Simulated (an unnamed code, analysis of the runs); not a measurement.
# A homologous series of junctions, from trans-(CH=CH)1 chain with thiolate ends, between Au (111) faces with adatoms, part 4 of 5

Wanted: G and thermopower along the series, and a fit against length.

unnamed code; DFT PBE, plane waves, PAW; relaxation of a junction, electrodes held but for their tips (the session's first sound run).

So far, conductance of the junction (G₀): step 3 (transmission between the leads, 80 atoms, molecule oligoene …) 0.801; step 6 (84 atoms, molecule oligoene 2, thiolate ends, units 2) 0.766.

**8. Relaxing the junction, 88 atoms, molecule oligoene 3, thiolate ends, units 3**

This step: DFT PBE, plane waves, PAW; relaxation of a junction, electrodes held but for their tips (unnamed code).

System of this step: trans-(CH=CH)3 chain with thiolate ends, between Au (111) faces with adatoms. The cell holds 88 atoms: 74 Au, 2 S, 6 C and 6 H. Its edges and angles: a = 8.825 Å, b = 8.825 Å, c = 33.495 Å, α = 90.0°, β = 90.0°, γ = 60.0°. Electrodes: Au (111) 3x3 face with an adatom; the apex atoms were set 12.216 Å apart; the free molecule is S/C=C/C=C/C=C/S. Regions: lower lead, 37 atoms (37 Au); bridge, 14 atoms (2 S, 6 C and 6 H); upper lead, 37 atoms (37 Au). The structure is stacked along c, and the current runs across the ab planes.

The bridge and the electrodes' tips relax, while 72 atoms stay at the lead's spacing, so that the ends still repeat as a lead.

input.yaml reads:

```yaml
crystal:
  lattice:
    - [8.8246926292, 0.0, 0.0]
    - [4.4123463146, 7.6424079975, 0.0]
    - [0.0, 0.0, 33.495494902]
  atoms:
    - { symbol: Au, position: [0.722222222, 0.722222222, 0.0] }
    - { symbol: Au, position: [0.722222222, 0.055555556, 0.0] }
    - { symbol: Au, position: [0.722222222, 0.388888889, 0.0] }
    - { symbol: Au, position: [0.055555556, 0.722222222, 0.0] }
    - { symbol: Au, position: [0.055555556, 0.055555556, 0.0] }
    - { symbol: Au, position: [0.055555556, 0.388888889, 0.0] }
    - { symbol: Au, position: [0.388888889, 0.722222222, 0.0] }
    - { symbol: Au, position: [0.388888889, 0.055555556, 0.0] }
    - { symbol: Au, position: [0.388888889, 0.388888889, 0.0] }
    - { symbol: Au, position: [0.833333333, 0.833333333, 0.071704482] }
    - { symbol: Au, position: [0.833333333, 0.166666667, 0.071704482] }
    - { symbol: Au, position: [0.833333333, 0.5, 0.071704482] }
    - { symbol: Au, position: [0.166666667, 0.833333333, 0.071704482] }
    - { symbol: Au, position: [0.166666667, 0.166666667, 0.071704482] }
    - { symbol: Au, position: [0.166666667, 0.5, 0.071704482] }
    - { symbol: Au, position: [0.5, 0.833333333, 0.071704482] }
    - { symbol: Au, position: [0.5, 0.166666667, 0.071704482] }
    - { symbol: Au, position: [0.5, 0.5, 0.071704482] }
    - { symbol: Au, position: [0.944444444, 0.944444444, 0.143408965] }
    - { symbol: Au, position: [0.944444444, 0.277777778, 0.143408965] }
    - { symbol: Au, position: [0.944444444, 0.611111111, 0.143408965] }
    - { symbol: Au, position: [0.277777778, 0.944444444, 0.143408965] }
    - { symbol: Au, position: [0.277777778, 0.277777778, 0.143408965] }
    - { symbol: Au, position: [0.277777778, 0.611111111, 0.143408965] }
    - { symbol: Au, position: [0.611111111, 0.944444444, 0.143408965] }
    - { symbol: Au, position: [0.611111111, 0.277777778, 0.143408965] }
    - { symbol: Au, position: [0.611111111, 0.611111111, 0.143408965] }
    - { symbol: Au, position: [0.055555556, 0.055555556, 0.215113447] }
    - { symbol: Au, position: [0.055555556, 0.388888889, 0.215113447] }
    - { symbol: Au, position: [0.055555556, 0.722222222, 0.215113447] }
    - { symbol: Au, position: [0.388888889, 0.055555556, 0.215113447] }
    - { symbol: Au, position: [0.388888889, 0.388888889, 0.215113447] }
    - { symbol: Au, position: [0.388888889, 0.722222222, 0.215113447] }
    - { symbol: Au, position: [0.722222222, 0.055555556, 0.215113447] }
    - { symbol: Au, position: [0.722222222, 0.388888889, 0.215113447] }
    - { symbol: Au, position: [0.722222222, 0.722222222, 0.215113447] }
    - { symbol: Au, position: [0.5, 0.5, 0.281798615] }
    - { symbol: S, position: [0.330924235, 0.499999749, 0.335057838] }
    - { symbol: C, position: [0.460948719, 0.499999701, 0.373690235] }
    - { symbol: C, position: [0.416682004, 0.499999645, 0.411958789] }
    - { symbol: C, position: [0.522322143, 0.499999652, 0.44500197] }
    - { symbol: C, position: [0.477678001, 0.499999622, 0.483293541] }
    - { symbol: C, position: [0.583318183, 0.499999591, 0.516336719] }
    - { symbol: C, position: [0.539051512, 0.499999533, 0.554605272] }
    - { symbol: S, position: [0.669075984, 0.49999962, 0.593237658] }
    - { symbol: H, position: [0.580298936, 0.49999975, 0.365792259] }
    - { symbol: H, position: [0.296428639, 0.499999585, 0.419232436] }
    - { symbol: H, position: [0.642552517, 0.49999968, 0.437748592] }
    - { symbol: H, position: [0.35744767, 0.499999567, 0.490546922] }
    - { symbol: H, position: [0.703571545, 0.499999616, 0.509063066] }
    - { symbol: H, position: [0.419701209, 0.499999629, 0.56250326] }
    - { symbol: Au, position: [0.5, 0.5, 0.646496902] }
    - { symbol: Au, position: [0.277777778, 0.277777778, 0.713182071] }
    - { symbol: Au, position: [0.277777778, 0.611111111, 0.713182071] }
    - { symbol: Au, position: [0.277777778, 0.944444444, 0.713182071] }
    - { symbol: Au, position: [0.611111111, 0.277777778, 0.713182071] }
    - { symbol: Au, position: [0.611111111, 0.611111111, 0.713182071] }
    - { symbol: Au, position: [0.611111111, 0.944444444, 0.713182071] }
    - { symbol: Au, position: [0.944444444, 0.277777778, 0.713182071] }
    - { symbol: Au, position: [0.944444444, 0.611111111, 0.713182071] }
    - { symbol: Au, position: [0.944444444, 0.944444444, 0.713182071] }
    - { symbol: Au, position: [0.388888889, 0.388888889, 0.784886553] }
    - { symbol: Au, position: [0.388888889, 0.722222222, 0.784886553] }
    - { symbol: Au, position: [0.388888889, 0.055555556, 0.784886553] }
    - { symbol: Au, position: [0.722222222, 0.388888889, 0.784886553] }
    - { symbol: Au, position: [0.722222222, 0.722222222, 0.784886553] }
    - { symbol: Au, position: [0.722222222, 0.055555556, 0.784886553] }
    - { symbol: Au, position: [0.055555556, 0.388888889, 0.784886553] }
    - { symbol: Au, position: [0.055555556, 0.722222222, 0.784886553] }
    - { symbol: Au, position: [0.055555556, 0.055555556, 0.784886553] }
    - { symbol: Au, position: [0.5, 0.5, 0.856591035] }
    - { symbol: Au, position: [0.5, 0.833333333, 0.856591035] }
    - { symbol: Au, position: [0.5, 0.166666667, 0.856591035] }
    - { symbol: Au, position: [0.833333333, 0.5, 0.856591035] }
    - { symbol: Au, position: [0.833333333, 0.833333333, 0.856591035] }
    - { symbol: Au, position: [0.833333333, 0.166666667, 0.856591035] }
    - { symbol: Au, position: [0.166666667, 0.5, 0.856591035] }
    - { symbol: Au, position: [0.166666667, 0.833333333, 0.856591035] }
    - { symbol: Au, position: [0.166666667, 0.166666667, 0.856591035] }
    - { symbol: Au, position: [0.611111111, 0.611111111, 0.928295518] }
    - { symbol: Au, position: [0.611111111, 0.944444444, 0.928295518] }
    - { symbol: Au, position: [0.611111111, 0.277777778, 0.928295518] }
    - { symbol: Au, position: [0.944444444, 0.611111111, 0.928295518] }
    - { symbol: Au, position: [0.944444444, 0.944444444, 0.928295518] }
    - { symbol: Au, position: [0.944444444, 0.277777778, 0.928295518] }
    - { symbol: Au, position: [0.277777778, 0.611111111, 0.928295518] }
    - { symbol: Au, position: [0.277777778, 0.944444444, 0.928295518] }
    - { symbol: Au, position: [0.277777778, 0.277777778, 0.928295518] }
kpoints:
  mp_grid: { grid: [2, 2, 1] }
scf:
  occupations: { method: fermi_dirac, width: 0.1 }
hamiltonian:
  xc: pbe
relax:
  constraints:
    - { sites: [0, 1, 2, 3, 4, 5, 6, 7, 8, 9, 10, 11, 12, 13, 14, 15, 16, 17, 18, 19, 20, 21, 22, 23, 24, 25, 26, 27, 28, 29, 30, 31, 32, 33, 34, 35, 52, 53, 54, 55, 56, 57, 58, 59, 60, 61, 62, 63, 64, 65, 66, 67, 68, 69, 70, 71, 72, 73, 74, 75, 76, 77, 78, 79, 80, 81, 82, 83, 84, 85, 86, 87] }
  f_tol: 0.05
  max_steps: 35
```

On the command line:

```bash
$ dft run input.yaml --threads 16 --pin off --max-ram 61440MiB --backend cuda --events-out ev --progress --plain --runs-dir out --max-vram 78GiB
```

Numbers of over 12 decimals in the logs are rounded to 6 here.

The log of the run:

```text
[...]
SCF 1 converged in 8 iterations: F = -976446.009665 eV  dr2 = 1.85e-5
[...]
SCF 2 converged in 7 iterations: F = -976446.141888 eV  dr2 = 1.89e-5
[...]
SCF 3 converged in 5 iterations: F = -976446.283062 eV  dr2 = 5.92e-5
[...]
SCF 4 converged in 5 iterations: F = -976446.304816 eV  dr2 = 3.68e-5
[...]
SCF 5 converged in 5 iterations: F = -976446.310567 eV  dr2 = 6.24e-6
[...]
- { symbol: H, position: [0.587004, 0.507632, 0.367637] }
    - { symbol: H, position: [0.299503, 0.497894, 0.418815] }
    - { symbol: H, position: [0.640757, 0.504974, 0.437451] }
    - { symbol: H, position: [0.359243, 0.495026, 0.490845] }
    - { symbol: H, position: [0.700497, 0.502106, 0.509481] }
    - { symbol: H, position: [0.412996, 0.492368, 0.560658] }
[...]
- { symbol: Au, position: [0.944444, 0.277778, 0.928296] }
    - { symbol: Au, position: [0.277777778, 0.611111, 0.928296] }
    - { symbol: Au, position: [0.277778, 0.944444, 0.928296] }
    - { symbol: Au, position: [0.277778, 0.277778, 0.928296] }
[key lines of the parts left out:]
SCF converged after 4 iterations
```

Wall time 10 s (1 × NVIDIA GB200 with 16 threads of Arm Neoverse V2, shared host); peak memory 1.9 GiB; 32 s of CPU time.

Step by step:

| step | energy less that of the first step (eV) | largest force component (eV/Å) |
| --- | --- | --- |
| 1 | 0.0000 | 2.2586 |
| 2 | -0.1322 | 1.2562 |
| 3 | -0.2734 | 0.6249 |
| 4 | -0.2952 | 0.2963 |
| 5 | -0.3009 | 0.0301 |
| 6 | -0.3009 | 0.0305 |

The atoms that moved most (Å):

| atom | dx | dy | dz | length |
| --- | --- | --- | --- | --- |
| S38 | 0.156 | 0.019 | -0.028 | 0.159 |
| S45 | -0.156 | -0.019 | 0.028 | 0.159 |
| H46 | 0.093 | 0.058 | 0.062 | 0.126 |
| H51 | -0.093 | -0.058 | -0.062 | 0.126 |
| Au37 | 0.011 | -0.027 | -0.099 | 0.103 |
| Au52 | -0.011 | 0.027 | 0.099 | 0.103 |
| C39 | 0.073 | 0.034 | -0.007 | 0.081 |
| C44 | -0.073 | -0.034 | 0.007 | 0.081 |

The largest force component on a free atom ends at 0.031 eV/Å, under the limit of 0.05. The apex atoms end 12.41 Å apart, and their nearest bridge atoms lie at 2.29 Å (Au–S) and 2.29 Å (Au–S).

**9. The open system, 88 atoms, molecule oligoene 3, thiolate ends, units 3**

This step: DFT PBE, plane waves, PAW; transmission of a junction between electrodes (unnamed code).

The transmission is computed for this geometry in the same way.

input.yaml reads:

```yaml
crystal:
  lattice:
    - [8.8246926292, 0.0, 0.0]
    - [4.4123463146, 7.6424079975, 0.0]
    - [0.0, 0.0, 33.495494902]
  atoms:
    - { symbol: Au, position: [0.722222222, 0.722222222, -9.0e-10] }
    - { symbol: Au, position: [0.722222222, 0.055555556, -9.0e-10] }
    - { symbol: Au, position: [0.722222222, 0.388888889, -9.0e-10] }
    - { symbol: Au, position: [0.055555556, 0.722222222, -9.0e-10] }
    - { symbol: Au, position: [0.055555556, 0.055555556, -9.0e-10] }
    - { symbol: Au, position: [0.055555556, 0.388888889, -9.0e-10] }
    - { symbol: Au, position: [0.388888889, 0.722222222, -9.0e-10] }
    - { symbol: Au, position: [0.388888889, 0.055555556, -9.0e-10] }
    - { symbol: Au, position: [0.388888889, 0.388888889, -9.0e-10] }
    - { symbol: Au, position: [0.833333333, 0.833333333, 0.0717044816] }
    - { symbol: Au, position: [0.833333333, 0.166666667, 0.0717044816] }
    - { symbol: Au, position: [0.833333333, 0.5, 0.0717044816] }
    - { symbol: Au, position: [0.166666667, 0.833333333, 0.0717044816] }
    - { symbol: Au, position: [0.166666667, 0.166666667, 0.0717044816] }
    - { symbol: Au, position: [0.166666667, 0.5, 0.0717044816] }
    - { symbol: Au, position: [0.5, 0.833333333, 0.0717044816] }
    - { symbol: Au, position: [0.5, 0.166666667, 0.0717044816] }
    - { symbol: Au, position: [0.5, 0.5, 0.0717044816] }
    - { symbol: Au, position: [0.944444444, 0.944444444, 0.1434089641] }
    - { symbol: Au, position: [0.944444444, 0.277777778, 0.1434089641] }
    - { symbol: Au, position: [0.944444444, 0.611111111, 0.1434089641] }
    - { symbol: Au, position: [0.277777778, 0.944444444, 0.1434089641] }
    - { symbol: Au, position: [0.277777778, 0.277777778, 0.1434089641] }
    - { symbol: Au, position: [0.277777778, 0.611111111, 0.1434089641] }
    - { symbol: Au, position: [0.611111111, 0.944444444, 0.1434089641] }
    - { symbol: Au, position: [0.611111111, 0.277777778, 0.1434089641] }
    - { symbol: Au, position: [0.611111111, 0.611111111, 0.1434089641] }
    - { symbol: Au, position: [0.055555556, 0.055555556, 0.2151134461] }
    - { symbol: Au, position: [0.055555556, 0.388888889, 0.2151134461] }
    - { symbol: Au, position: [0.055555556, 0.722222222, 0.2151134461] }
    - { symbol: Au, position: [0.388888889, 0.055555556, 0.2151134461] }
    - { symbol: Au, position: [0.388888889, 0.388888889, 0.2151134461] }
    - { symbol: Au, position: [0.388888889, 0.722222222, 0.2151134461] }
    - { symbol: Au, position: [0.722222222, 0.055555556, 0.2151134461] }
    - { symbol: Au, position: [0.722222222, 0.388888889, 0.2151134461] }
    - { symbol: Au, position: [0.722222222, 0.722222222, 0.2151134461] }
    - { symbol: Au, position: [0.5030308212, 0.4965133951, 0.2788395077] }
    - { symbol: S, position: [0.3473541386, 0.5024219734, 0.3342112873] }
    - { symbol: C, position: [0.466921515, 0.504507731, 0.3734940943] }
    - { symbol: C, position: [0.4193547866, 0.5012996011, 0.4125328676] }
    - { symbol: C, position: [0.5211661065, 0.5018201336, 0.4443749952] }
    - { symbol: C, position: [0.4788338935, 0.4981798664, 0.483920521] }
    - { symbol: C, position: [0.5806452134, 0.4987003989, 0.5157626486] }
    - { symbol: C, position: [0.533078485, 0.495492269, 0.5548014219] }
    - { symbol: S, position: [0.6526458614, 0.4975780266, 0.5940842289] }
    - { symbol: H, position: [0.5870039213, 0.5076320453, 0.3676374986] }
    - { symbol: H, position: [0.2995027302, 0.4978944832, 0.4188149174] }
    - { symbol: H, position: [0.6407572385, 0.504973735, 0.4374509694] }
    - { symbol: H, position: [0.3592427615, 0.495026265, 0.4908445468] }
    - { symbol: H, position: [0.7004972698, 0.5021055168, 0.5094805988] }
    - { symbol: H, position: [0.4129960787, 0.4923679547, 0.5606580176] }
    - { symbol: Au, position: [0.4969691788, 0.5034866049, 0.6494560085] }
    - { symbol: Au, position: [0.277777778, 0.277777778, 0.7131820701] }
    - { symbol: Au, position: [0.277777778, 0.611111111, 0.7131820701] }
    - { symbol: Au, position: [0.277777778, 0.944444444, 0.7131820701] }
    - { symbol: Au, position: [0.611111111, 0.277777778, 0.7131820701] }
    - { symbol: Au, position: [0.611111111, 0.611111111, 0.7131820701] }
    - { symbol: Au, position: [0.611111111, 0.944444444, 0.7131820701] }
    - { symbol: Au, position: [0.944444444, 0.277777778, 0.7131820701] }
    - { symbol: Au, position: [0.944444444, 0.611111111, 0.7131820701] }
    - { symbol: Au, position: [0.944444444, 0.944444444, 0.7131820701] }
    - { symbol: Au, position: [0.388888889, 0.388888889, 0.7848865521] }
    - { symbol: Au, position: [0.388888889, 0.722222222, 0.7848865521] }
    - { symbol: Au, position: [0.388888889, 0.055555556, 0.7848865521] }
    - { symbol: Au, position: [0.722222222, 0.388888889, 0.7848865521] }
    - { symbol: Au, position: [0.722222222, 0.722222222, 0.7848865521] }
    - { symbol: Au, position: [0.722222222, 0.055555556, 0.7848865521] }
    - { symbol: Au, position: [0.055555556, 0.388888889, 0.7848865521] }
    - { symbol: Au, position: [0.055555556, 0.722222222, 0.7848865521] }
    - { symbol: Au, position: [0.055555556, 0.055555556, 0.7848865521] }
    - { symbol: Au, position: [0.5, 0.5, 0.8565910346] }
    - { symbol: Au, position: [0.5, 0.833333333, 0.8565910346] }
    - { symbol: Au, position: [0.5, 0.166666667, 0.8565910346] }
    - { symbol: Au, position: [0.833333333, 0.5, 0.8565910346] }
    - { symbol: Au, position: [0.833333333, 0.833333333, 0.8565910346] }
    - { symbol: Au, position: [0.833333333, 0.166666667, 0.8565910346] }
    - { symbol: Au, position: [0.166666667, 0.5, 0.8565910346] }
    - { symbol: Au, position: [0.166666667, 0.833333333, 0.8565910346] }
    - { symbol: Au, position: [0.166666667, 0.166666667, 0.8565910346] }
    - { symbol: Au, position: [0.611111111, 0.611111111, 0.9282955171] }
    - { symbol: Au, position: [0.611111111, 0.944444444, 0.9282955171] }
    - { symbol: Au, position: [0.611111111, 0.277777778, 0.9282955171] }
    - { symbol: Au, position: [0.944444444, 0.611111111, 0.9282955171] }
    - { symbol: Au, position: [0.944444444, 0.944444444, 0.9282955171] }
    - { symbol: Au, position: [0.944444444, 0.277777778, 0.9282955171] }
    - { symbol: Au, position: [0.277777778, 0.611111111, 0.9282955171] }
    - { symbol: Au, position: [0.277777778, 0.944444444, 0.9282955171] }
    - { symbol: Au, position: [0.277777778, 0.277777778, 0.9282955171] }
kpoints:
  mp_grid: { grid: [4, 4, 1] }
scf:
  occupations: { method: fermi_dirac, width: 0.1 }
hamiltonian:
  xc: pbe
output:
  transmission: { leads: [[79, 0]], e_range: [-0.7, 0.7], de: 0.035, kmesh: [4, 4] }
  dos: { projected: true, e_range: [-5, 4] }
  write_potential: true
  write_density: true
  volumetric_format: npy
```

The log of the run:

```text
[...]
Crystal: 88 atoms, lattice volume = 2259.000 Å³
Basis set: ecut = 420 eV, 44169 PW (Γ)
Bands: 869, of which v1, the nominal top of the filled ones, is band 724 counted from 1 (723 counted from 0)
Symmetry: 2 space group operations
[...]
k-points: 10 of 16
[...]
transmission: 459 of 510 steps passed
[...]
SCF converged after 10 iterations
[...]
--- Transmission ---
  basis      : 595 plane waves across, 51 finite elements along
  points     : 10, standing for a mesh of 4 x 4
  on the GPU : 10 of these points
[...]
filled         : 1.7 meV over the level at which it is neutral
    channels       : 7.687500e0 a spin
[...]
junction   : crystal 0 to crystal 0, -0.50 to 30.59 Å
    transmission   : 8.975533e-1 a spin
[...]
resistance     : 1.1035e-2 Ω µm² beyond half of each lead's own
```

It took 2.9 min on 1 × NVIDIA GB200 with 16 threads; peak memory 18 GiB; 21 min of CPU time.

The conductance is 0.715 G₀; the transmission at the nearest energy alone would give 0.898 G₀, so T(E) varies within the thermal window. The conductance is 0.93 times that of the last run that gave one. The lead's Hamiltonian steps by 23.0 meV, which the program lets pass, though it counts in the error estimate. The largest term of the program's error estimate is 45 %, from the steps of its leads' Hamiltonians or their offsets.

**10. Landauer integrals, 88 atoms**

This step: Landauer integrals over the computed T(E), interpolated linearly between its energies (analysis of the runs above).

The thermopower is 18.8 μV/K. The Lorenz ratio is 0.59, where the Wiedemann-Franz law gives 1. These values rest on a semilocal level alignment and on the mesh across the current. Moving the level by up to 0.1 eV either way gives -76 to 93 μV/K.

(Continued in part 5 of 5.)

[Logs are printed without paths, hosts, clocks, repeated set-up lines and the standing remarks that a program may print on its own settings, such as how far it seeks lower states.]

[Hosts, paths, dates, database ids (printed as entryN), source tags and the programs' standing remarks are cut or masked in the printed files.]
